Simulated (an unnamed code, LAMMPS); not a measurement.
# Liquid K2CO3 at 1100 K (192 atoms): from LDA to hybrid functionals, part 3 of 4

Wanted: a ladder of functionals for liquid K2CO3 at 1100 K (192 atoms) at one geometry.

unnamed code; Kohn-Sham DFT, PBE, PAW (set soft_2), plane waves.

The cell: 32 C, 96 O and 64 K. The starting topology of bonds comes from the classical model. Sampling is at Γ alone, for a cell whose shortest periodic width is 16 Å.

So far. Step 5 (Functional r2SCAN (500 eV)): Forces differ from the reference by 234 meV/Å r.m.s., 10 % of their size; the pressure by -1.9 GPa and the gap by +0.51 eV. It took 9.5 s and 11 cycles; the reference's time can't be set against it, since the two runs asked for unlike analyses. Step 6 (Functional LDA): Forces differ from the reference by 327 meV/Å r.m.s., 14 % of their size; the pressure by -4.1 GPa and the gap by -0.17 eV.

### Step 7. Functional HSE06, support functions

HSE06 mixes in a quarter of exact exchange at short range, which counters self-interaction, at a higher cost. Besides, the program derives a nominal cutoff of 464 eV for this run, against the reference's 420 and the basis becomes support functions.

This step: Kohn-Sham DFT, HSE06, PAW (set soft_2), localised support functions (medium) (unnamed code).

input.yaml reads:

```yaml
crystal:
  lattice:
    - [15.61726, 0.0, 0.0]
    - [0.0, 15.61726, 0.0]
    - [0.0, 0.0, 15.61726]
  atoms:
    [... the 192 atom lines of step 3 ...]
kpoints:
  mp_grid: { grid: [1, 1, 1] }
hamiltonian:
  xc: hse06
scf:
  occupations: { method: fixed }
  eigensolver: { kind: { support_functions: { accuracy: medium } } }
  mixing: { beta: 0.4 }
  max_iter: 150
output:
  forces: true
  stress: true
  populations: true
  dos:
    method: { smearing: { sigma: 0.08 } }
    de: 0.1
    projected: { site_lists: { C: [C], K: [K], O: [O] } }
```

Command:

```
$ dft run input.yaml --threads 6 --pin off --max-ram 102400MiB --backend cuda --events-out ev --progress --plain --runs-dir out
```

Numbers of over 12 decimals in the logs are rounded to 6 here.

What it wrote:

```text
Warning: scf.eigensolver.kind.support_functions: disabling space-group detection — the functions' gradient is summed over unrotated k-points, so no spatial operation reduces the k-mesh or symmetrises the density; time reversal is kept, so that k and −k are solved as one point where they differ and the mesh holds both, and exact exchange and, on two spinor components, a DFT+U term hold to it where the run has them: [...]
Warning: basis.ecutwfc = 464 eV, auto-derived: no grid that the accuracy of the support functions lays serves the files at the lower one that their records recommend; a deck with other species or settings can derive another value
settings of this run that can trade accuracy for cost: scf.eigensolver.kind.support_functions [...]
[...]
GPU FFT provider: cuFFT
GPU libraries: cuBLAS 13.8.2, cuFFT 12.4.0, cuSOLVER 12.3.4
Crystal: 192 atoms, lattice volume = 3809.031 Å³
Basis set: ecut = 464 eV, 86407 PW (Γ), exchange–correlation on 240×240×240 points (8 copies of the dense FFT grid, shifted against one another)
Bands: 768, of which v1, the nominal top of the filled ones, is band 640 counted from 1 (639 counted from 0)
Symmetry: 1 space group operations
k-points: 1
[...]
GPU buffer pool allocated for 1728000 grid points (all kernels)
Eigensolver: Support functions (medium, 96×96×96 points, laid for a spacing of at most 0.183426 Å, radius 4.368105 Å, 2 species' potentials softened for the grid, 3 wholly corrected for its errors in the mean over positions, 3 with the egg-box correction, [...]
[...]
Frozen-core exchange: fock
SCF iter   1: F=—  HF=-161013.334442 eV  |F-HF|=—  |Δ(HF+E_count)|=         —  Δρ=7.40e-2  dr2=2.47e2  ethr=1.00e-1
[...]
SCF iter  18: F=—  HF=-161013.041984 eV  |F-HF|=—  |Δ(HF+E_count)|=   9.27e-7  Δρ=2.49e-6  dr2=2.60e-7  ethr=5.25e-11  κ⁻¹=3.0e-5(r=8)
SCF iter  19: F=-161013.041985 eV  HF=-161013.041985 eV  |F-HF|=1.64e-8  |Δ(HF+E_count)|=   1.95e-6  Δρ=1.19e-6  dr2=1.02e-7  ethr=2.03e-11
No other occupation of the levels around the gap (2.968 eV) was tried. Of the excitations found among 13 occupied and 13 unoccupied levels over 5.05 eV the one that comes closest to being self-consistent, from an occupied level near O atom 118 (100 % of it band 638) into an unoccupied one near C atom 28 (95 % of it band 640), [...]
SCF 1 converged in 19 iterations: F = -161013.064161 eV  dr2 = 1.02e-7
[...]
output.dos: on the support functions the solved levels are converged up to 6.458 eV from the Fermi level, so that the curves end at 5.944 eV, below the run's highest bands: a larger scf.n_extra_bands or scf.max_iter (beside forces or a stress its default or more) can extend them
SCF converged after 19 iterations
[...]
Free energy (F): -161013.064161 eV
Frozen-core exchange: fock
[...]
Internal energy: -161013.064161 eV  (E = F + TS)
E sigma→0 (E₀):  -161013.064161 eV
Fermi energy:    2.539724 eV
[...]
Σ components = -161013.064161   (vs F -161013.064161, Δ=0.00e0)
Long-range exchange: its coarse grid errs by some 5.7e-4 eV a cell, by an estimate without the compensation charges of PAW files and what lies past its reach
--- Forces (eV/Å), atoms counted from 1 ---
  atom   1  C      0.47639931     5.77458264     1.28089637
  atom   2  O      1.37295738    -0.64652305    -1.94774104
  atom   3  O     -6.05527286    -2.41031004     2.97171899
  atom   4  O      4.47218312    -2.59223855    -2.30641033
[...]
atom 192  K      0.13087810    -0.24428750     0.05282580
  max |Σ_I F_I| component: 9.45e-4 eV/Å
--- Stress (GPa, compression-positive) ---
        1.971007       0.425530       0.261419
        0.425531       1.538733      -0.569182
        0.261418      -0.569183       2.082968
  P = ⅓ Tr σ = 1.8642 GPa (18.642 kbar)
--- Band table (eV) ---
[...]
guard bands above this table: 53 of the run's 768 bands (output.publish_guard_bands: true publishes all)
--- Löwdin populations: 192 sites ---
  site symbol       q [e]
     0      C      3.3061
     1      O      6.7632
     2      O      6.6394
[...]
191      K      8.1382
  spilling = 0.008156 (of n_electrons = 1280.000000)
```

Elapsed: 44 s, on 1 × NVIDIA H100 80GB HBM3 with 6 threads of AMD EPYC 7R13 (Zen 3), shared host; peak memory 3.8 GiB.

That memory is the host's; the program planned up to 20.3 GiB on the GPU.

The program notes that the band table was not solved further than the SCF left it and it switched symmetry off.

Keys that differ from the reference: hamiltonian.xc = "hse06", support_functions.accuracy = "medium", scf.max_iter = 150 and scf.mixing.beta = 0.4.

Forces differ from the reference by 431 meV/Å r.m.s., 19 % of their size; the pressure by -2.1 GPa and the gap by +1.5 eV. It took 44 s and 19 cycles; the reference's time can't be set against it, since the two runs asked for unlike analyses. The two runs also began from different starting densities, which bears on cycles and time. Against plane waves with the same functional the forces differ by 6.3 meV/Å r.m.s.

### Step 8. Functional PBE0

PBE0 mixes in a quarter of exact exchange at all ranges.

This step: Kohn-Sham DFT, PBE0, PAW (set soft_2), plane waves (unnamed code).

input.yaml, the sections that differ from step 7:

```yaml
hamiltonian:
  xc: pbe0
scf:
  occupations: { method: fixed }
output:
  forces: true
  stress: true
  populations: true
  dos:
    method: { smearing: { sigma: 0.08 } }
    de: 0.1
    projected: { site_lists: { C: [C], K: [K], O: [O] } }
  eigenvalues: true
# crystal, kpoints: as in step 7
```

What it wrote:

```text
[...]
GPU FFT provider: cuFFT
GPU libraries: cuBLAS 13.8.2, cuFFT 12.4.0, cuSOLVER 12.3.4
Crystal: 192 atoms, lattice volume = 3809.031 Å³
Basis set: ecut = 420 eV, 74509 PW (Γ), exchange–correlation on 216×216×216 points (8 copies of the dense FFT grid, shifted against one another)
Bands: 832, of which v1, the nominal top of the filled ones, is band 640 counted from 1 (639 counted from 0)
Symmetry: 1 space group operations
[...]
k-points: 1
[...]
GPU buffer pool allocated for 1259712 grid points (all kernels)
[...]
SCF iter   1: F=—  HF=-160976.511175 eV  |F-HF|=—  |Δ(HF+E_count)|=         —  Δρ=2.73e-3  dr2=6.17e-1  ethr=1.77e-3  ⟨swp⟩=14.0  Hψ=5591  notcnv=0  reapply=1
[...]
SCF iter   5: F=—  HF=-160976.508033 eV  |F-HF|=—  |Δ(HF+E_count)|=   1.93e-3  Δρ=1.36e-4  dr2=4.47e-4  ethr=3.44e-8  ⟨swp⟩=4.0  Hψ=4363  notcnv=0
SCF iter   6: F=-160976.508467 eV  HF=-160976.508428 eV  |F-HF|=3.91e-5  |Δ(HF+E_count)|=   3.95e-4  Δρ=6.27e-5  dr2=9.62e-5  ethr=3.44e-8  ⟨swp⟩=4.0  Hψ=2454  notcnv=0
SCF 1 stopped early in 6 iterations: F = -160976.508467 eV  dr2 = 9.62e-5
[...]
GPU FFT provider: cuFFT
GPU libraries: cuBLAS 13.8.2, cuFFT 12.4.0, cuSOLVER 12.3.4
[...]
GPU buffer pool allocated for 1259712 grid points (all kernels)
[...]
Exchange kernel: α = 0.2500, full range, Wigner–Seitz truncation, v(0) = 8358.9659 eV·Å³, q-mesh 1×1×1, nearest image of the exchange supercell L = 15.62 Å, pair-density grid 80×80×80, without the augmentation charges, whose exchange is taken in its separable form (sized by the pseudopotential files, [...]
Frozen-core exchange: fock
SCF iter   1: F=—  HF=-161036.996405 eV  |F-HF|=—  |Δ(HF+E_count)|=         —  Δρ=6.98e-3  dr2=1.69e0  ethr=7.52e-8  ⟨swp⟩=14.0  Hψ=7551  notcnv=0  reapply=1
[...]
SCF iter   6: F=—  HF=-161036.960507 eV  |F-HF|=—  |Δ(HF+E_count)|=   2.52e-3  Δρ=1.33e-4  dr2=6.45e-4  ethr=7.52e-8  ⟨swp⟩=4.0  Hψ=2964  notcnv=0
SCF iter   7: F=-161036.960317 eV  HF=-161036.960336 eV  |F-HF|=1.89e-5  |Δ(HF+E_count)|=   1.70e-4  Δρ=4.18e-5  dr2=7.30e-5  ethr=4.71e-8  ⟨swp⟩=4.0  Hψ=2275  notcnv=0
SCF 2 stopped early in 7 iterations: F = -161036.960317 eV  dr2 = 7.30e-5
[...]
hybrid outer 1: dexx = +6.075e-1 eV, tail = 5.69e-4 eV
GPU FFT provider: cuFFT
GPU libraries: cuBLAS 13.8.2, cuFFT 12.4.0, cuSOLVER 12.3.4
GPU buffer pool allocated for 1259712 grid points (all kernels)
[...]
Frozen-core exchange: fock
SCF iter   1: F=—  HF=-161036.957759 eV  |F-HF|=—  |Δ(HF+E_count)|=         —  Δρ=5.59e-5  dr2=6.28e-5  ethr=2.22e-7  ⟨swp⟩=7.0  Hψ=2312  notcnv=0
[...]
SCF iter   5: F=—  HF=-161036.957764 eV  |F-HF|=—  |Δ(HF+E_count)|=   6.29e-7  Δρ=1.89e-6  dr2=4.55e-8  ethr=1.62e-11  ⟨swp⟩=13.0  Hψ=3544  notcnv=0  reapply=1
SCF iter   6: F=-161036.957764 eV  HF=-161036.957764 eV  |F-HF|=2.07e-9  |Δ(HF+E_count)|=   1.16e-8  Δρ=5.67e-7  dr2=1.16e-8  ethr=1.28e-11 (applied; sched 3.11e-12)  ⟨swp⟩=3.0  Hψ=1842  notcnv=0
SCF 3 converged in 6 iterations: F = -161036.957764 eV  dr2 = 1.16e-8
[...]
GPU FFT provider: cuFFT
GPU libraries: cuBLAS 13.8.2, cuFFT 12.4.0, cuSOLVER 12.3.4
GPU buffer pool allocated for 1259712 grid points (all kernels)
[...]
Frozen-core exchange: fock
SCF iter   1: F=—  HF=-161036.957765 eV  |F-HF|=—  |Δ(HF+E_count)|=         —  Δρ=1.38e-6  dr2=2.81e-8  ethr=4.77e-11  ⟨swp⟩=13.0  Hψ=3644  notcnv=0  reapply=1
SCF iter   2: F=-161036.957765 eV  HF=-161036.957765 eV  |F-HF|=3.20e-10  |Δ(HF+E_count)|=   8.56e-9  Δρ=3.14e-7  dr2=1.88e-9  ethr=1.28e-11 (applied; sched 2.07e-12)  ⟨swp⟩=2.0  Hψ=1835  notcnv=0
SCF 4 converged in 2 iterations: F = -161036.957765 eV  dr2 = 1.88e-9
[...]
Free energy (F): -161036.957765 eV
Frozen-core exchange: fock
[...]
Internal energy: -161036.957765 eV  (E = F + TS)
E sigma→0 (E₀):  -161036.957765 eV
Fermi energy:    2.130794 eV
[...]
Σ components = -161036.957765   (vs F -161036.957765, Δ=0.00e0)
--- Forces (eV/Å), atoms counted from 1 ---
  atom   1  C      0.47466396     5.78337914     1.28012595
  atom   2  O      1.37333394    -0.64153278    -1.95057103
  atom   3  O     -6.06633823    -2.41563986     2.97763703
  atom   4  O      4.48737055    -2.60344095    -2.30725460
[...]
atom 192  K      0.12835212    -0.24441717     0.05175679
  max |Σ_I F_I| component: 1.05e-4 eV/Å
--- Stress (GPa, compression-positive) ---
        1.958376       0.426937       0.261512
        0.426937       1.523258      -0.570148
        0.261512      -0.570148       2.067608
  P = ⅓ Tr σ = 1.8497 GPa (18.497 kbar)
--- Band table (eV) ---
[...]
--- Löwdin populations: 192 sites ---
  site symbol       q [e]
     0      C      3.3055
     1      O      6.7639
     2      O      6.6398
[...]
191      K      8.1381
  spilling = 0.008132 (of n_electrons = 1280.000000)
```

Wall time 4.1 min (1 × NVIDIA H100 80GB HBM3 with 6 threads); peak memory 14 GiB.

That memory is the host's; the program planned up to 13.2 GiB on the GPU.

Forces differ from the reference by 428 meV/Å r.m.s., 18 % of their size; the pressure by -2.2 GPa and the gap by +2.3 eV. It took 4.1 min and 21 cycles; the reference's time can't be set against it, since the two runs asked for unlike analyses.

### Step 9. Functional PBEsol

PBEsol restores the gradient expansion of exchange for slowly varying densities and usually gives shorter bonds in solids than PBE.

This step: Kohn-Sham DFT, PBEsol, PAW (set soft_2), plane waves (unnamed code).

Edit input.yaml of step 8 so:

```diff
@@ -10,3 +10,3 @@
 hamiltonian:
-  xc: pbe0
+  xc: pbesol
 scf:
```

What it wrote:

```text
[...]
GPU FFT provider: cuFFT
GPU libraries: cuBLAS 13.8.2, cuFFT 12.4.0, cuSOLVER 12.3.4
Crystal: 192 atoms, lattice volume = 3809.031 Å³
Basis set: ecut = 420 eV, 74509 PW (Γ), exchange–correlation on 216×216×216 points (8 copies of the dense FFT grid, shifted against one another)
Bands: 832, of which v1, the nominal top of the filled ones, is band 640 counted from 1 (639 counted from 0)
Symmetry: 1 space group operations
[...]
k-points: 1
[...]
GPU buffer pool allocated for 1259712 grid points (all kernels)
[...]
SCF iter   1: F=—  HF=-158815.701377 eV  |F-HF|=—  |Δ(HF+E_count)|=         —  Δρ=6.78e-3  dr2=1.56e0  ethr=1.77e-3  ⟨swp⟩=5.0  Hψ=2935  notcnv=0  defer=189
[...]
SCF iter  10: F=—  HF=-158815.353409 eV  |F-HF|=—  |Δ(HF+E_count)|=   1.92e-6  Δρ=3.63e-6  dr2=4.99e-7  ethr=1.30e-10  ⟨swp⟩=3.0  Hψ=1223  notcnv=0  defer=190
SCF iter  11: F=-158815.353410 eV  HF=-158815.353410 eV  |F-HF|=6.50e-8  |Δ(HF+E_count)|=   3.84e-7  Δρ=9.60e-7  dr2=4.87e-8  ethr=7.81e-12  ⟨swp⟩=18.0  Hψ=6130  notcnv=0
SCF 1 converged in 11 iterations: F = -158815.353410 eV  dr2 = 4.87e-8
[...]
SCF converged after 11 iterations
Free energy (F): -158815.353410 eV
[...]
Internal energy: -158815.353410 eV  (E = F + TS)
E sigma→0 (E₀):  -158815.353410 eV
Fermi energy:    3.648088 eV
[...]
Σ components = -158815.353410   (vs F -158815.353410, Δ=0.00e0)
--- Forces (eV/Å), atoms counted from 1 ---
  atom   1  C      0.47098321     5.65962572     0.77762884
  atom   2  O      1.29980949     0.05269103    -1.98059156
  atom   3  O     -6.56522836    -2.53643942     3.43074553
  atom   4  O      5.05228683    -3.07354337    -2.20519017
[...]
atom 192  K      0.06518768    -0.24357417     0.02839922
  max |Σ_I F_I| component: 1.24e-4 eV/Å
--- Stress (GPa, compression-positive) ---
        2.694247       0.427641       0.271162
        0.427642       2.044057      -0.621229
        0.271162      -0.621228       2.536718
  P = ⅓ Tr σ = 2.4250 GPa (24.250 kbar)
--- Band table (eV) ---
[...]
--- Löwdin populations: 192 sites ---
  site symbol       q [e]
     0      C      3.3706
     1      O      6.7224
     2      O      6.6017
[...]
191      K      8.1563
  spilling = 0.008594 (of n_electrons = 1280.000000)
```

Run time: 6.3 s. Hardware: 1 × NVIDIA H100 80GB HBM3 with 6 threads; peak memory 1.5 GiB; 10 s of CPU time.

That memory is the host's; the program planned up to 9.6 GiB on the GPU.

Forces differ from the reference by 120 meV/Å r.m.s., 5.2 % of their size; the pressure by -1.6 GPa and the gap by +0.024 eV.

### Step 10. Functional B3LYP

B3LYP mixes in a fifth of exact exchange at all ranges, with LYP correlation.

This step: Kohn-Sham DFT, B3LYP, PAW (set soft_2), plane waves (unnamed code).

Edit input.yaml of step 9 so:

```diff
@@ -10,3 +10,3 @@
 hamiltonian:
-  xc: pbesol
+  xc: b3lyp
 scf:
```

What it wrote:

```text
[...]
GPU FFT provider: cuFFT
GPU libraries: cuBLAS 13.8.2, cuFFT 12.4.0, cuSOLVER 12.3.4
Crystal: 192 atoms, lattice volume = 3809.031 Å³
Basis set: ecut = 420 eV, 74509 PW (Γ), exchange–correlation on 216×216×216 points (8 copies of the dense FFT grid, shifted against one another)
Bands: 832, of which v1, the nominal top of the filled ones, is band 640 counted from 1 (639 counted from 0)
Symmetry: 1 space group operations
[...]
k-points: 1
[...]
GPU buffer pool allocated for 1259712 grid points (all kernels)
[...]
SCF iter   1: F=—  HF=-161511.858985 eV  |F-HF|=—  |Δ(HF+E_count)|=         —  Δρ=9.52e-3  dr2=2.36e0  ethr=1.77e-3  ⟨swp⟩=15.0  Hψ=5638  notcnv=0  reapply=1
[...]
SCF iter   6: F=—  HF=-161511.203321 eV  |F-HF|=—  |Δ(HF+E_count)|=   2.33e-4  Δρ=9.62e-5  dr2=2.66e-4  ethr=5.32e-8  ⟨swp⟩=6.0  Hψ=2742  notcnv=0
SCF iter   7: F=-161511.203306 eV  HF=-161511.203317 eV  |F-HF|=1.15e-5  |Δ(HF+E_count)|=   3.71e-6  Δρ=3.74e-5  dr2=3.94e-5  ethr=2.08e-8  ⟨swp⟩=4.0  Hψ=2203  notcnv=0
SCF 1 stopped early in 7 iterations: F = -161511.203306 eV  dr2 = 3.94e-5
[...]
GPU FFT provider: cuFFT
GPU libraries: cuBLAS 13.8.2, cuFFT 12.4.0, cuSOLVER 12.3.4
[...]
GPU buffer pool allocated for 1259712 grid points (all kernels)
[...]
Frozen-core exchange: fock
SCF iter   1: F=—  HF=-161607.696609 eV  |F-HF|=—  |Δ(HF+E_count)|=         —  Δρ=5.85e-3  dr2=1.20e0  ethr=3.08e-8  ⟨swp⟩=15.0  Hψ=7847  notcnv=0  reapply=1
[...]
SCF iter   6: F=—  HF=-161607.583628 eV  |F-HF|=—  |Δ(HF+E_count)|=   7.84e-3  Δρ=2.81e-4  dr2=2.69e-3  ethr=3.08e-8  ⟨swp⟩=6.0  Hψ=3216  notcnv=0
SCF iter   7: F=-161607.582816 eV  HF=-161607.582845 eV  |F-HF|=2.93e-5  |Δ(HF+E_count)|=   7.83e-4  Δρ=4.89e-5  dr2=5.83e-5  ethr=3.08e-8  ⟨swp⟩=4.0  Hψ=2826  notcnv=0
SCF 2 stopped early in 7 iterations: F = -161607.582816 eV  dr2 = 5.83e-5
[...]
hybrid outer 1: dexx = +3.072e-1 eV, tail = 2.97e-4 eV
GPU FFT provider: cuFFT
GPU libraries: cuBLAS 13.8.2, cuFFT 12.4.0, cuSOLVER 12.3.4
GPU buffer pool allocated for 1259712 grid points (all kernels)
[...]
Frozen-core exchange: fock
SCF iter   1: F=—  HF=-161607.581810 eV  |F-HF|=—  |Δ(HF+E_count)|=         —  Δρ=5.00e-5  dr2=5.51e-5  ethr=1.16e-7  ⟨swp⟩=7.0  Hψ=2256  notcnv=0
[...]
SCF iter   6: F=—  HF=-161607.581801 eV  |F-HF|=—  |Δ(HF+E_count)|=   1.50e-7  Δρ=9.50e-7  dr2=1.61e-8  ethr=9.86e-12 (applied; sched 1.49e-12)  ⟨swp⟩=13.0  Hψ=2912  notcnv=0
SCF iter   7: F=-161607.581801 eV  HF=-161607.581801 eV  |F-HF|=7.57e-10  |Δ(HF+E_count)|=   4.51e-9  Δρ=2.63e-7  dr2=2.23e-9  ethr=1.25e-11 (applied; sched 1.23e-12)  ⟨swp⟩=2.0  Hψ=1835  notcnv=0
SCF 3 converged in 7 iterations: F = -161607.581801 eV  dr2 = 2.23e-9
[...]
Free energy (F): -161607.581802 eV
Frozen-core exchange: fock
[...]
Internal energy: -161607.581802 eV  (E = F + TS)
E sigma→0 (E₀):  -161607.581802 eV
Fermi energy:    2.412336 eV
[...]
Σ components = -161607.581802   (vs F -161607.581802, Δ=2.91e-11)
--- Forces (eV/Å), atoms counted from 1 ---
  atom   1  C      0.46152211     5.63808663     1.25000260
  atom   2  O      1.41447240    -0.34538821    -2.01926935
  atom   3  O     -6.20014159    -2.46154565     3.11307523
  atom   4  O      4.62190315    -2.69813752    -2.32421520
[...]
atom 192  K      0.16439069    -0.24912831     0.07771945
  max |Σ_I F_I| component: 1.97e-4 eV/Å
--- Stress (GPa, compression-positive) ---
        2.908553       0.410504       0.273494
        0.410504       2.462124      -0.594962
        0.273494      -0.594962       2.949620
  P = ⅓ Tr σ = 2.7734 GPa (27.734 kbar)
--- Band table (eV) ---
[...]
--- Löwdin populations: 192 sites ---
  site symbol       q [e]
     0      C      3.3000
     1      O      6.7618
     2      O      6.6382
[...]
191      K      8.1428
  spilling = 0.008197 (of n_electrons = 1280.000000)
```

Run time: 4.1 min. Hardware: 1 × NVIDIA H100 80GB HBM3 with 6 threads; peak memory 14 GiB.

That memory is the host's; the program planned up to 13.2 GiB on the GPU.

Forces differ from the reference by 325 meV/Å r.m.s., 14 % of their size; the pressure by -1.2 GPa and the gap by +1.8 eV. It took 4.1 min and 21 cycles; the reference's time can't be set against it, since the two runs asked for unlike analyses.

### Step 11. What each setting buys

Differences are against the plane-wave reference (Kohn-Sham DFT, PBE, PAW (set soft_2), plane waves), whose r.m.s. force component is 2.32 eV/Å. Times are for 1 × NVIDIA H100 80GB HBM3 with 6 threads of AMD EPYC 7R13 (Zen 3), shared host. The reference's time includes grids, which some other runs skip.

| run | Δ force, r.m.s. (meV/Å) | share of r.m.s. force (%) | Δ pressure (GPa) | Δ gap (eV) | cycles | time | host memory (GiB) | planned on the GPU (GiB) |
| --- | --- | --- | --- | --- | --- | --- | --- | --- |
| reference | - | - | - | - | 11 | 6.3 s | 1.5 | 9.6 |
| functional HSE06 | 426 | 18.4 | -2.13 | 1.52 | 19 | 3.9 min | 14 | 13 |
| functional r2SCAN (500 eV) | 234 | 10.1 | -1.92 | 0.507 | 11 | 9.5 s | 2.0 | 12 |
| functional LDA | 327 | 14.1 | -4.07 | -0.174 | 11 | 5.6 s | 1.5 | 9.6 |
| functional HSE06, support functions | 431 | 18.6 | -2.15 | 1.52 | 19 | 44 s | 3.8 | 20 |
| functional PBE0 | 428 | 18.5 | -2.16 | 2.29 | 21 | 4.1 min | 14 | 13 |
| functional PBEsol | 120 | 5.16 | -1.59 | 0.0239 | 11 | 6.3 s | 1.5 | 9.6 |
| functional B3LYP | 325 | 14.0 | -1.24 | 1.82 | 21 | 4.1 min | 14 | 13 |

(Continued in part 4 of 4.)

[Logs are printed without paths, hosts, clocks, repeated set-up lines and the standing remarks that a program may print on its own settings, such as how far it seeks lower states.]

[Hosts, paths, dates, database ids (printed as entryN), source tags and the programs' standing remarks are cut or masked in the printed files.]
